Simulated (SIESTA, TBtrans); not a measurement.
# 6 layers of MgO(001) between V(100) leads (relaxed at zero bias, lead layers held): electron transport, part 2 of 3

Aim: how much does the transmission of 6 layers of MgO(001) between V(100) leads (relaxed at zero bias, lead layers held) hang on the level of theory, and what does each level cost? The current runs along the third cell vector; the first and last atoms are layers of the leads.

SIESTA 5.4.2 and TBtrans 5.4.2; PBE, numerical atomic orbitals (DZP), PseudoDojo norm-conserving files converted to PSML; other levels are named step by step (the session's first sound run).

So far. Step 2 (Relaxation with the leads held): The path lists 5 of the run's 6 geometries; the energy of the last one is missing from the table. From the first geometry to the last the energy changes by -0.321 eV. Step 3 (Bulk run of the lead): SIESTA lists orbital radii in bohr. The longest on the lead's atoms, 7.34 bohr, is 3.88 Å, so two such orbitals overlap up to 7.77 Å; the nearest atoms of layers two apart are 10.68 Å apart.

## Step 4: Self-consistent junction, 0 V, case PBE, DZP, periodic

This step: PBE, numerical atomic orbitals (DZP), PseudoDojo norm-conserving files converted to PSML; periodic run of the junction (SIESTA 5.4.2).

System of this step: 6 layers of MgO(001) between V(100) leads as built, then relaxed. The cell holds 28 atoms: 16 V, 6 O and 6 Mg. Cell: a = 2.990 Å, b = 2.990 Å, c = 37.325 Å, α = 90.0°, β = 90.0°, γ = 90.0°. Regions: left electrode layer, 6 atoms (6 V); scattering region, 16 atoms (4 V, 6 O and 6 Mg); right electrode layer, 6 atoms (6 V). The structure's axis is c.

The junction runs as a periodic cell, and its Hamiltonian is saved for the transmission.

The input, DEV.fdf:

```
SystemLabel DEV
NumberOfAtoms 28
NumberOfSpecies 3
%block ChemicalSpeciesLabel
  1 23 V
  2 8 O
  3 12 Mg
%endblock ChemicalSpeciesLabel
LatticeConstant 1.0 Ang
%block LatticeVectors
  2.990000 0.000000 0.000000
  0.000000 2.990000 0.000000
  0.000000 0.000000 37.325000
%endblock LatticeVectors
AtomicCoordinatesFormat Ang
%block AtomicCoordinatesAndAtomicSpecies
  0.000000 0.000000 0.747500 1
  1.495000 1.495000 2.242500 1
  0.000000 0.000000 3.737500 1
  1.495000 1.495000 5.232500 1
  0.000000 0.000000 6.727500 1
  1.495000 1.495000 8.222500 1
  0.000000 0.000000 9.791809 1
  1.495000 1.495000 11.113788 1
  1.495000 1.495000 13.324448 2
  -0.000000 -0.000000 13.290201 3
  -0.000000 -0.000000 15.479957 2
  1.495000 1.495000 15.491664 3
  1.495000 1.495000 17.608150 2
  -0.000000 -0.000000 17.607875 3
  -0.000000 -0.000000 19.716804 2
  1.495000 1.495000 19.717252 3
  1.495000 1.495000 21.844995 2
  0.000000 0.000000 21.833508 3
  -0.000000 0.000000 24.000459 2
  1.495000 1.495000 24.034809 3
  -0.000000 0.000000 26.211018 1
  1.495000 1.495000 27.533301 1
  0.000000 0.000000 29.102500 1
  1.495000 1.495000 30.597500 1
  0.000000 0.000000 32.092500 1
  1.495000 1.495000 33.587500 1
  0.000000 0.000000 35.082500 1
  1.495000 1.495000 36.577500 1
%endblock AtomicCoordinatesAndAtomicSpecies
XC.Functional GGA
XC.Authors PBE
PAO.BasisSize DZP
PAO.EnergyShift 0.01 Ry
PAO.SplitNorm 0.15
Mesh.Cutoff 300 Ry
ElectronicTemperature 300 K
Spin non-polarized
MaxSCFIterations 200
SCF.MustConverge true
SCF.DM.Tolerance 0.0001
SCF.H.Tolerance 0.001 eV
SCF.Mixer.Method Pulay
SCF.Mixer.Weight 0.05
SCF.Mixer.History 10
WriteMullikenPop 1
%block kgrid.MonkhorstPack
  10 0 0 0.0
  0 10 0 0.0
  0 0 2 0.0
%endblock kgrid.MonkhorstPack
%block TS.Elecs
  Left
  Right
%endblock TS.Elecs
%block TS.Elec.Left
  HS ELEC.TSHS
  DM-init bulk
  chemical-potential Left
  semi-inf-direction -A3
  electrode-position 1
  bulk true
  Eta 0.0001 eV
  Out-of-core false
  tbt.Out-of-core false
%endblock TS.Elec.Left
%block TS.Elec.Right
  HS ELEC.TSHS
  DM-init bulk
  chemical-potential Right
  semi-inf-direction +A3
  electrode-position end -1
  bulk true
  Eta 0.0001 eV
  Out-of-core false
  tbt.Out-of-core false
%endblock TS.Elec.Right
%block TS.ChemPots
  Left
  Right
%endblock TS.ChemPots
%block TS.ChemPot.Left
  mu V/2
  contour.eq
    begin
      C-Left
      T-Left
    end
%endblock TS.ChemPot.Left
%block TS.Contour.C-Left
  part circle
  from -100.0 eV + V/2 to -10 kT + V/2
  points 40
  method g-legendre
%endblock TS.Contour.C-Left
%block TS.Contour.T-Left
  part tail
  from prev to inf
  points 10
  method g-fermi
%endblock TS.Contour.T-Left
%block TS.ChemPot.Right
  mu -V/2
  contour.eq
    begin
      C-Right
      T-Right
    end
%endblock TS.ChemPot.Right
%block TS.Contour.C-Right
  part circle
  from -100.0 eV - V/2 to -10 kT - V/2
  points 40
  method g-legendre
%endblock TS.Contour.C-Right
%block TS.Contour.T-Right
  part tail
  from prev to inf
  points 10
  method g-fermi
%endblock TS.Contour.T-Right
TS.Elecs.Neglect.Principal true
TS.Contours.Eq.Pole 2.5 eV
%block TS.Contours.nEq
  neq
%endblock TS.Contours.nEq
%block TS.Contour.nEq.neq
  part line
  from -|V|/2 - 5 kT to |V|/2 + 5 kT
  delta 0.02 eV
  method mid-rule
%endblock TS.Contour.nEq.neq
Diag.ParallelOverK true
SaveElectrostaticPotential true
DM.UseSaveDM true
SolutionMethod diagon
TS.HS.Save true
```

Command:

```
OMP_NUM_THREADS=1 mpirun -n 4 siesta DEV.fdf > periodic.scf0.out
```

The log of the run:

```text
[set-up: chosen lines alone; mixer, timer, moment and ruler lines and repeats of a warning are left out throughout]
                           *  WELCOME TO SIESTA  *
reinit: Reading from file DEV.fdf
reinit: System Label: DEV
Semicore shell(s) with  8 electrons included in the valence for V
Semicore shell(s) with  8 electrons included in the valence for Mg
# WARNING: This information might be incomplete!
siesta: System type = bulk
initatomlists: Number of atoms, orbitals, and projectors:     28   436   414
redata: Spin configuration                          = none
redata: Mesh Cutoff                                 =   300.0000 Ry
redata: Max. number of SCF Iter                     =      200
Total number of electrons:   304.000000
siesta: k-grid: Number of k-points = 116
Attempting to read DM from file... Failed...
InitMesh: MESH = 32 x 32 x 400 = 409600
InitMesh: Mesh cutoff (required, used) =   300.000   316.563 Ry
[...]
iscf     Eharris(eV)        E_KS(eV)     FreeEng(eV)     dDmax    Ef(eV) dHmax(eV)
   scf:    1   -43983.474228   -44404.052640   -44404.097441  1.343912 -5.155159 75.874363
   scf:    2   -11574.508308   -34115.707053   -34115.751254  1.725262 -3.470809961.109751
   scf:    3   -42497.134788   -44405.127509   -44405.166903  1.545691 -4.933423 91.072545
   scf:    4   -44517.676722   -44501.292539   -44501.336474  0.208202 -5.025224 21.098378
   scf:    5   -44482.929005   -44498.175501   -44498.219017  0.053216 -5.027266 33.841596
   scf:    6   -44497.450260   -44510.386086   -44510.432258  0.179253 -5.066657 21.752605
   scf:    7   -44529.163562   -44522.717001   -44522.760315  0.105202 -5.247670  9.506361
   scf:    8   -44521.583348   -44525.170505   -44525.223900  0.079550 -5.402048 16.961235
   scf:    9   -44525.796118   -44527.056886   -44527.120693  0.053997 -5.497948 16.930311
   scf:   10   -44531.086199   -44530.513806   -44530.578435  0.034615 -5.474918  3.551128
   scf:   11   -44516.772052   -44525.938796   -44526.004565  0.089540 -5.483058 19.391175
   scf:   12   -44532.129114   -44530.317465   -44530.382087  0.044219 -5.421145  6.803861
   scf:   13   -44530.805024   -44530.824683   -44530.888320  0.015992 -5.369599  0.779413
   scf:   14   -44530.844643   -44530.844658   -44530.908228  0.006095 -5.363395  0.697361
   scf:   15   -44530.859372   -44530.854298   -44530.917961  0.004350 -5.363451  0.745268
   scf:   16   -44530.885203   -44530.871418   -44530.935388  0.009162 -5.363632  0.432992
   scf:   17   -44530.879999   -44530.878351   -44530.942736  0.011849 -5.366398  0.358135
   scf:   18   -44530.877862   -44530.878514   -44530.942875  0.001367 -5.366835  0.311808
   scf:   19   -44530.878827   -44530.878997   -44530.943461  0.001404 -5.367221  0.232670
   scf:   20   -44530.878623   -44530.879296   -44530.943740  0.001581 -5.367321  0.251764
   scf:   21   -44530.880145   -44530.880321   -44530.944750  0.001833 -5.366573  0.101120
   scf:   22   -44530.881453   -44530.881092   -44530.945567  0.002697 -5.367432  0.027412
   scf:   23   -44530.881151   -44530.881126   -44530.945605  0.000213 -5.367503  0.022874
   scf:   24   -44530.881176   -44530.881157   -44530.945636  0.000375 -5.367684  0.030976
   scf:   25   -44530.881181   -44530.881172   -44530.945649  0.000124 -5.367591  0.024582
   scf:   26   -44530.881263   -44530.881225   -44530.945691  0.000786 -5.367614  0.018988
   scf:   27   -44530.881265   -44530.881249   -44530.945712  0.000525 -5.367672  0.015036
   scf:   28   -44530.881249   -44530.881250   -44530.945715  0.000205 -5.367668  0.005863
   scf:   29   -44530.881246   -44530.881248   -44530.945715  0.000062 -5.367712  0.003739
   scf:   30   -44530.881248   -44530.881248   -44530.945716  0.000020 -5.367739  0.002816
   scf:   31   -44530.881246   -44530.881247   -44530.945716  0.000034 -5.367768  0.003989
   scf:   32   -44530.881248   -44530.881248   -44530.945716  0.000029 -5.367807  0.004485
   scf:   33   -44530.881248   -44530.881248   -44530.945717  0.000070 -5.367856  0.001573
   scf:   34   -44530.881248   -44530.881248   -44530.945717  0.000026 -5.367876  0.000706
SCF Convergence by DM+H criterion
max |DM_out - DM_in|         :     0.0000258839
max |H_out - H_in|      (eV) :     0.0007063361
SCF cycle converged after 34 iterations
[...]
siesta: E_KS(eV) =           -44530.8812
[...]
Max    0.340938    constrained
[...]
siesta: Final energy (eV):
siesta:  Band Struct. =  -10351.132890
siesta:       Kinetic =   20664.199853
siesta:       Hartree =   14085.272281
siesta:         Edftu =       0.000000
siesta:       Eso     =       0.000000
siesta:    Ext. field =       0.000000
siesta:         Exch. =   -6554.506262
siesta:         Corr. =    -423.494429
siesta:     Bulk bias =       0.000000
siesta:   Exch.-corr. =   -6978.000692
siesta:  Ion-electron =  -51689.278690
siesta:       Ion-ion =  -20613.074000
siesta:       Ekinion =       0.000000
siesta: D3 dispersion =       0.000000
siesta:         Total =  -44530.881248
siesta:         Fermi =      -5.367876
siesta: Atomic forces (eV/Ang):
siesta:      1    0.000000    0.000000   -0.000811
siesta:      2    0.000000    0.000000   -0.028621
siesta:      3   -0.000000   -0.000000   -0.015973
siesta:      4    0.000000    0.000000    0.125711
siesta:      5   -0.000000   -0.000000   -0.166040
siesta:      6    0.000000    0.000000    0.340906
siesta:      7   -0.000000   -0.000000    0.107944
siesta:      8    0.000000    0.000000   -0.270580
siesta:      9   -0.000000    0.000000    0.037545
siesta:     10   -0.000000    0.000000   -0.057718
siesta:     11   -0.000000    0.000000   -0.074942
siesta:     12   -0.000000   -0.000000   -0.255065
siesta:     13   -0.000000    0.000000   -0.029913
siesta:     14    0.000000    0.000000   -0.006052
siesta:     15   -0.000000   -0.000000    0.031829
siesta:     16   -0.000000   -0.000000    0.004625
siesta:     17    0.000000    0.000000    0.076368
siesta:     18   -0.000000   -0.000000    0.251470
siesta:     19    0.000000    0.000000   -0.037845
siesta:     20   -0.000000    0.000000    0.058041
siesta:     21    0.000000   -0.000000    0.273884
siesta:     22   -0.000000   -0.000000   -0.110206
siesta:     23   -0.000000   -0.000000   -0.340938
siesta:     24    0.000000   -0.000000    0.166080
siesta:     25   -0.000000    0.000000   -0.125577
siesta:     26   -0.000000   -0.000000    0.015923
siesta:     27   -0.000000    0.000000    0.028566
siesta:     28   -0.000000    0.000000    0.000759
siesta: ----------------------------------------
siesta:    Tot   -0.000000   -0.000000   -0.000630
[...]
WARNING: BASIS_ENTHALPY and BASIS_HARRIS_ENTHALPY files are deprecated. They will be removed in future releases.
[...]
Mulliken Atomic Populations:
Atom #   charge [q] valence [e]  Species
     1     0.000493   12.999507  V
     2    -0.001215   13.001215  V
     3    -0.000258   13.000258  V
     4     0.001897   12.998103  V
     5     0.001485   12.998515  V
     6     0.004927   12.995073  V
     7    -0.022273   13.022273  V
     8     0.198270   12.801730  V
     9    -0.826837    6.826837  O
    10     0.659747    9.340253  Mg
    11    -0.903251    6.903251  O
    12     0.896928    9.103072  Mg
    13    -0.925813    6.925813  O
    14     0.915948    9.084052  Mg
    15    -0.925802    6.925802  O
    16     0.915951    9.084049  Mg
    17    -0.903287    6.903287  O
    18     0.896936    9.103064  Mg
    19    -0.826916    6.826916  O
    20     0.659683    9.340317  Mg
    21     0.198278   12.801722  V
    22    -0.022209   13.022209  V
    23     0.004919   12.995081  V
    24     0.001472   12.998528  V
    25     0.001905   12.998095  V
    26    -0.000256   13.000256  V
    27    -0.001214   13.001214  V
    28     0.000492   12.999508  V
--------------------
 Total    -0.000000
[...]
Job completed
Job completed
```

Elapsed: 5.9 min, on 4 MPI ranks of Arm Neoverse V1, shared host; peak memory 1.2 GiB.

This step gave:

| Property | Result |
| --- | --- |
| free energy | -44530.9457 eV |
| Fermi energy | -5.368 eV |
| orbitals | 436 |
| lead step | 0.005041 eV |

This run is periodic; the leads' self-energies come in only at the next step. Counted from each run's Fermi level, the end layer's on-site energies lie 0.0050 eV from those of the bulk electrode, a small step on average.

## Step 5: T(E) at 0 V, case PBE, DZP, periodic

This step: PBE, numerical atomic orbitals (DZP), PseudoDojo norm-conserving files converted to PSML; Hamiltonian of the periodic cell between leads' self-energies (TBtrans 5.4.2).

With the Hamiltonian fixed, the transmission follows on an energy grid along the real axis; no further self-consistency is needed.

The input, TBT.fdf:

```
TS.Voltage 0 eV
TBT.HS DEV.TSHS
%block TBT.k
  18 0 0 0.0
  0 18 0 0.0
  0 0 1 0.0
%endblock TBT.k
%block TBT.Contour.line
  from -1.02 eV to 1.02 eV
  delta 0.04 eV
  method mid-rule
%endblock TBT.Contour.line
TBT.T.Bulk true
TBT.DOS.Gf true
TBT.T.Eig 0
TBT.Elecs.Eta 0.0001 eV
%include DEV.fdf
```

Command:

```
OMP_NUM_THREADS=1 mpirun -n 4 tbtrans TBT.fdf > periodic.tbt0.out
```

The log of the run:

```text
[set-up: chosen lines alone; mixer, timer, moment and ruler lines and repeats of a warning are left out throughout]
                           *  WELCOME TO TBtrans  *
reinit: Reading from file TBT.fdf
reinit: System Label: DEV
tbt: Number of transport k-points = 164
tbt: Electronic temperature (reference)             =  300.0000 K
tbt: No applied bias
tbt:           >> Electrodes <<
tbt: >> Left
tbt:   Chemical shift                               =    0.000000 eV
tbt:   Electronic temperature                       =  300.000000 K
tbt:   Electrode self-energy imaginary Eta          =  0.1000E-03 eV
tbt: >> Right
tbt:   Chemical shift                               =    0.000000 eV
tbt:   Electronic temperature                       =  300.000000 K
tbt:   Electrode self-energy imaginary Eta          =  0.1000E-03 eV
ts:              >> TBtrans contour <<
 Left principal cell is perfect!
 Right principal cell is perfect!
Region (16): [A]-device
  [ 7 -- 22 ]
  [ 1 -- 6 ]
  [ 23 -- 28 ]
  [ 18 -- 22 ]
Region (4): [TRI] device region
tbt: [memory] sum of electrode and sparse: 11.846 MB
tbt: Estimated file size of DEV.TBT.nc: 14.018 MB
[...]
Currents (ensure entire Fermi function window):
Left -> Right, V [V] / I [A]:  0.00000     V /  0.00000     A
Left -> Right, V [V] / P [W]:  0.00000     V /  0.00000     W
```

Wall time 5.4 min (4 MPI ranks); peak memory 0.22 GiB.

Numbers from this step:

| Item | Value |
| --- | --- |
| transmission at the Fermi level | 1.05e-6 |
| open channels of the lead | 2.537 |
| conductance | 2.48e-6 G₀ |
| conductance per area | 2.15e9 S/m² |

One spin. Transmission against energy, zero at the Fermi level:

energy (eV), log10 transmission and a bar from the least value:
```
   -1.000       -5.6 ####
   -0.920       -5.3 #####
   -0.880       -5.3 ######
   -0.800       -5.3 ######
   -0.720       -5.9 #
   -0.640       -6.1 
   -0.600       -6.1 
   -0.520       -6.1 
   -0.440       -5.9 ##
   -0.360       -6.0 #
   -0.320       -6.0 #
   -0.240       -6.0 #
   -0.160       -5.9 #
   -0.120       -6.0 #
   -0.040       -6.0 #
    0.000       -6.0 #
    0.040       -5.3 ######
    0.120       -5.5 ####
    0.160       -5.4 #####
    0.240       -1.9 ##############################
    0.320       -3.3 ####################
    0.360       -4.0 ###############
    0.440       -5.6 ###
    0.520       -5.3 ######
    0.600       -4.6 ##########
    0.640       -4.2 #############
    0.720       -3.4 ###################
    0.800       -2.3 ###########################
    0.840       -1.9 ##############################
    0.880       -2.0 #############################
    0.920       -2.2 ############################
    1.000       -2.2 ############################
```

At the mean Fermi level; k in fractions of b1, b2. Transmission by k, the first 40 of 164 rows:

```
      k1       k2    weight         t
 -0.4444        0  0.006173   5.48e-7
 -0.3889        0  0.006173   3.76e-7
 -0.3333        0  0.006173   3.81e-7
 -0.2778        0  0.006173   3.89e-7
 -0.2222        0  0.006173   3.66e-7
 -0.1667        0  0.006173   9.62e-6
 -0.1111        0  0.006173   7.00e-6
-0.05556        0  0.006173   1.82e-7
       0        0  0.003086  3.38e-13
     0.5        0  0.003086   4.10e-7
 -0.4444  0.05556  0.006173   5.43e-7
 -0.3889  0.05556  0.006173   3.87e-7
 -0.3333  0.05556  0.006173   5.64e-7
 -0.2778  0.05556  0.006173   1.06e-6
 -0.2222  0.05556  0.006173   9.06e-7
 -0.1667  0.05556  0.006173   3.50e-6
 -0.1111  0.05556  0.006173   4.69e-6
-0.05556  0.05556  0.006173  2.71e-10
       0  0.05556  0.006173   1.82e-7
 0.05556  0.05556  0.006173  2.71e-10
  0.1111  0.05556  0.006173   4.69e-6
  0.1667  0.05556  0.006173   3.50e-6
  0.2222  0.05556  0.006173   9.06e-7
  0.2778  0.05556  0.006173   1.06e-6
  0.3333  0.05556  0.006173   5.64e-7
  0.3889  0.05556  0.006173   3.87e-7
  0.4444  0.05556  0.006173   5.43e-7
     0.5  0.05556  0.006173   2.87e-7
 -0.4444   0.1111  0.006173   1.57e-7
 -0.3889   0.1111  0.006173   2.50e-7
 -0.3333   0.1111  0.006173   4.93e-7
 -0.2778   0.1111  0.006173   4.05e-7
 -0.2222   0.1111  0.006173   1.00e-6
 -0.1667   0.1111  0.006173   7.41e-7
 -0.1111   0.1111  0.006173   2.52e-6
-0.05556   0.1111  0.006173   4.69e-6
       0   0.1111  0.006173   7.00e-6
 0.05556   0.1111  0.006173   4.69e-6
  0.1111   0.1111  0.006173   2.52e-6
  0.1667   0.1111  0.006173   7.41e-7
```

Mulliken DOS an atom, one spin over height of the atomic layer and energy from the Fermi level.

log10 of the mean of each cell in states/eV; the least values stand at a floor. Values, 12 rows by 10 columns:
```
-0.7 -0.6 -2.1 -2.4 -2.5 -2.5 -2.4 -2.1 -0.6 -0.7
-0.7 -0.5 -2.1 -2.4 -2.5 -2.5 -2.4 -2.1 -0.5 -0.7
-0.5 -0.3 -2.0 -3.0 -4.0 -4.0 -3.0 -2.0 -0.2 -0.4
-0.3  0.1 -1.6 -2.8 -4.1 -4.1 -2.8 -1.5  0.1 -0.2
-0.1  1.2 -0.5 -1.5 -2.6 -2.6 -1.4 -0.4  1.3  0.0
-0.2 -0.3 -1.7 -3.0 -4.1 -4.1 -3.0 -1.7 -0.3 -0.2
 0.0 -0.2 -1.6 -2.9 -4.1 -4.1 -2.9 -1.6 -0.2  0.0
 0.0 -0.2 -1.4 -2.8 -4.1 -4.1 -2.8 -1.4 -0.2  0.0
 0.0 -0.2 -1.6 -3.0 -4.1 -4.1 -3.0 -1.6 -0.2  0.0
 0.0 -0.2 -1.7 -3.1 -4.1 -4.1 -3.1 -1.7 -0.2  0.0
 0.0 -0.2 -1.7 -3.2 -4.1 -4.1 -3.2 -1.7 -0.2  0.0
 0.0 -0.1 -1.7 -3.3 -4.0 -4.0 -3.3 -1.7 -0.1  0.0
```
Columns: height of the atomic layer (Å) from 9.79 to 27.5 (not evenly spaced); rows upwards: energy from the Fermi level (eV) from -1 to 1.

One spin. Table of open channels of the lead by energy, zero at the Fermi level:

energy (eV), open channels of the lead and a bar from the least value:
```
   -1.000       1.92 ###############
   -0.920       2.00 ################
   -0.800       2.13 ##################
   -0.720       2.22 ####################
   -0.600       2.10 ##################
   -0.520       2.30 #####################
   -0.440       2.18 ###################
   -0.320       2.57 ##########################
   -0.240       2.85 ##############################
   -0.160       2.84 ##############################
   -0.040       2.62 ##########################
    0.000       2.54 #########################
    0.040       2.39 #######################
    0.160       2.18 ###################
    0.240       1.98 ################
    0.320       1.71 ###########
    0.440       1.23 ####
    0.520       1.20 ###
    0.600       1.17 ###
    0.720       1.05 #
    0.800       1.08 #
    0.920       1.07 #
    1.000       1.01
```

The conductance is 2.5e-6 G0. That is a thermal mean; T at the Fermi level itself gives 1.0e-6 G0, and T(E) is not smooth near it. By hand: With G0 = 2e²/h = 77.48 µS, G = 2.5e-6 × 77.48 µS = 1.9e-4 µS, a resistance of 5.21 GΩ a cell. Per area that is a resistance of 466 Ω µm². The largest transmission lies at k = (0.50, 0.50), 1.1e-5.

(Continued in part 3 of 3.)

[Logs are printed without paths, hosts, clocks, repeated set-up lines and the standing remarks that a program may print on its own settings, such as how far it seeks lower states.]

[Hosts, paths, dates, database ids (printed as entryN), source tags and the programs' standing remarks are cut or masked in the printed files.]

[The hand estimate by Mott's formula is printed only where it lies within 25 % of the full integral.]
